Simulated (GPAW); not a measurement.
# Nickel chain with one atom pushed aside: conductance, current polarisation and spin-dependent thermopower at 300 K

A warm and a cold lead joined by a magnetic contact one atom wide can drive a spin current even when no net charge flows. How large this effect is depends on how differently the two spins pass the contact. Here the contact is a nickel chain with one atom displaced sideways by 1.2 Å at constant bond length. Wanted are its conductance, the spin polarisation of its current, its charge thermopower and its spin-dependent thermopower.

The transmissions are computed values for an unrelaxed model junction whose leads are themselves monatomic chains. Arrows stand for spin up and spin down.

| quantity | symbol | value | unit | origin |
| --- | --- | --- | --- | --- |
| transmission of spin up one grid step below the Fermi level | T^up(-) | 0.9860 | – | computed [1] |
| transmission of spin up at the Fermi level | T^up_0 | 0.9836 | – | computed [1] |
| transmission of spin up one grid step above | T^up(+) | 0.9808 | – | computed [1] |
| transmission of spin down one grid step below the Fermi level | T^down(-) | 3.278 | – | computed [1] |
| transmission of spin down at the Fermi level | T^down_0 | 3.126 | – | computed [1] |
| transmission of spin down one grid step above | T^down(+) | 2.426 | – | computed [1] |
| grid step | δ | 0.05000 | eV | computed [1] |
| temperature | Θ | 300 | K | chosen condition |
| level of the transmission function | level | LDA, dzp atomic-orbital basis | – | computed [1] |

[1] Computed: GPAW 26.7.0, PAW setups; Landauer transmission from Green's functions with principal layers (ASE), zero bias.

Constants: G_0 = 7.7481×10⁻⁵ S; k_B = 8.6173×10⁻⁵ eV/K.

## A student's solution (contains a mistake)

Each spin conducts in parallel, with e²/h = G₀/2 per unit of transmission:

G = (G₀/2) [T_↑(E_F) + T_↓(E_F)]

G = (7.7481×10⁻⁵ S / 2) × (0.9836 + 3.126) = 159.2 µS

P = (0.9836 − 3.126) / (0.9836 + 3.126) = −0.521

For each spin I use Mott's formula, S_σ = −c d ln T_σ/dE, with the slope taken between the grid points on either side of E_F:

c = (π²/3) × (8.6173×10⁻⁵)² × 300 × 10⁶ = 7.329 µV eV/K

S_↑ = −7.329 × ln(0.9808/0.9860) / (2 × 0.05000) = 0.388 µV/K

S_↓ = −7.329 × ln(2.426/3.278) / (2 × 0.05000) = 22.1 µV/K

The junction has two spin channels, so its thermopower is their mean:

S = (0.388 + 22.1) / 2 = 11.2 µV/K

## Tutor's comments

Everything down to S_↓ is right, so the conductance of 159.2 µS and the polarisation of −0.521 stand as estimates. The last line is not right: the two thermopowers were averaged without weights, although each channel drives a current in proportion to its conductance.

A limiting case exposes it. If spin up were blocked completely, it could carry no current, yet the plain mean would still let it set half of the voltage. The numbers show it too. The value 11.2 µV/K lies midway between the two thermopowers, so the spins would be driven equally hard in opposite directions. Their conductances differ by a factor 3.126/0.9836 = 3.18, so the currents cannot cancel.

### Where the weights come from

Without spin-flip scattering or spin-orbit coupling, and with coherent, elastic transport, each spin obeys its own Landauer formula:

I_σ = (e/h) ∫ T_σ(E) [f_L − f_R] dE

Here e is positive and I_σ counts electrons moving from left to right. Let the left lead be warmer by ΔΘ and its chemical potential higher by eV. To first order in both,

f_L − f_R = (−∂f/∂E) [eV + (E − E_F) ΔΘ/Θ]

If T_σ is nearly linear over the thermal window, the Sommerfeld expansion gives

I_σ = G_σ (V − S_σ ΔΘ)

G_σ = (e²/h) T_σ(E_F)

S_σ = −(π²k_B²Θ/3e) d ln T_σ/dE

Both spins feel the same V. Setting I_↑ + I_↓ = 0 gives V = SΔΘ with

S = (G_↑S_↑ + G_↓S_↓) / (G_↑ + G_↓)

### The working redone

The common factor e²/h cancels from the weights:

S = (0.9836 × 0.388 + 3.126 × 22.1) / (0.9836 + 3.126) = 69.47/4.110 = 16.9 µV/K

This value lies 16.5 µV/K from S_↑ and 5.2 µV/K from S_↓, close to the inverse ratio of the conductances, as cancelling currents require.

The spin-dependent thermopower, which the solution left out, is

S_↑ − S_↓ = 0.388 − 22.1 = −21.7 µV/K

Putting V = SΔΘ back into the two currents gives the spin current at zero charge current:

|I_↑ − I_↓|/ΔΘ = 2G_↑G_↓ |S_↑ − S_↓| / (G_↑ + G_↓) = G₀ T_↑T_↓ |S_↑ − S_↓| / (T_↑ + T_↓)

= 7.7481×10⁻⁵ × 0.9836 × 3.126 / (0.9836 + 3.126) S × 21.7×10⁻⁶ V/K

= 5.797×10⁻⁵ S × 21.7×10⁻⁶ V/K = 1260 pA/K

Spin-up electrons drift from warm to cold, and spin-down electrons drift back in equal number.

### Against the full integrals

The reference keeps the energy dependence of the transmission:

G_σ = (e²/h) ∫ T_σ (−∂f/∂E) dE

S_σ = −(1/eΘ) ∫ (E − E_F) T_σ (−∂f/∂E) dE / ∫ T_σ (−∂f/∂E) dE

The integrals run over the whole computed curve, interpolated in ln T on a fine grid. Its part near the Fermi level is this:

transmissions over the thermal window (input of the reference) (computed: GPAW 26.7.0, PAW setups; Landauer transmission from Green's functions with principal layers (ASE), zero bias):

| E − E_F (eV) | T up | T down |
| --- | --- | --- |
| −0.1500 | 0.9901 | 3.467 |
| −0.1000 | 0.9882 | 3.394 |
| −0.05000 | 0.9860 | 3.278 |
| 0 | 0.9836 | 3.126 |
| 0.05000 | 0.9808 | 2.426 |
| 0.1000 | 0.9778 | 1.948 |
| 0.1500 | 0.9743 | 1.723 |

| quantity | this estimate | held against | unit | estimate less reference |
| --- | --- | --- | --- | --- |
| spin polarisation | −0.521 | −0.498 (a) | – | −0.023 |
| charge thermopower | 16.9 | 14.1 (a) | µV/K | +2.80 |
| spin-dependent thermopower | −21.7 | −18.4 (a) | µV/K | −3.30 (−17.9 %) |

(a) Full calculation, as in [1].

Since both sides use the same LDA transmissions, the comparison tests the Sommerfeld expansion together with the finite-step slope. It is no test against a measured junction.

The polarisation is slightly too strong. Spin-down transmission falls by 0.152 in the step up to E_F and by 0.700 in the next, so its value at E_F lies above the average over the thermal window. In the full calculation the spin-down conductance is about six per cent lower than the estimate, which explains the difference; the total conductance is about five per cent lower.

The charge thermopower is too high by about a fifth, and two causes can be argued from the table. First, the steep fall does not last. Between −0.05 and +0.05 eV, T_↓ drops by 0.852; over twice that interval the drop is some fifteen per cent short of double. In the thermopower integral, the mean slope between −E and +E (measured from the Fermi level) counts most for E near 0.06 eV and still counts at 0.1 eV, so the slope that matters is lower by roughly a tenth.

Second, the product G_↓S_↓ should depend only on dT_↓/dE. The logarithm over a finite step divides the drop by a mean of the end values, about 2.8, and the weighting then multiplies by 3.126. That adds another tenth. The lower thermal average of the conductance, which raises the reference, takes back about five per cent. Together these explain most of the miss. In S_↑ − S_↓ the second error is smaller, and the levelling-off accounts for more than half of the excess.

### How far to trust the model

Mott's formula makes S proportional to temperature: a tenth more temperature, a tenth more thermopower. Here the growth should be weaker, because a wider window reaches further into the flatter part of T_↓.

The position of the Fermi level matters more. It sits where the slope changes more than fourfold from one step to the next, so a shift of half a step would change S_↓ strongly. The geometry is not relaxed, and LDA is known to exaggerate the exchange splitting of bulk nickel; either could cause such a shift.

In a real contact at 300 K, magnons and spin-orbit coupling mix the two currents, and a finite chain needs anisotropy or a field to keep its moments aligned. If spin relaxes slowly in the leads, spin accumulates there and changes the measured voltage.

### What the miss says about nickel

Spin up behaves like one almost open channel: its transmission changes by less than two per cent across the table. This fits an s-like state, which is little disturbed by a bend in the chain. Spin down has a transmission above three, so at least four channels take part, and the loss of about 1.4 between E_F and +0.15 eV must involve at least two of them. The full calculation finds six open spin-down channels in the leads at the Fermi level, more than s states alone could supply, so d states take part.

These channels carry about three quarters of the current and nearly all of the thermopower. The linear formula misses because their transmission changes slope within the thermal window; the smooth spin-up channel gives it no trouble.

The run (GPAW, transmission, LDA, LCAO, spin-polarised, Ni, 15 atoms, k-mesh 1×1×3, basis dzp, transverse mesh 1×1) took 9.8 min on 1 thread of Arm Neoverse V1, shared host.
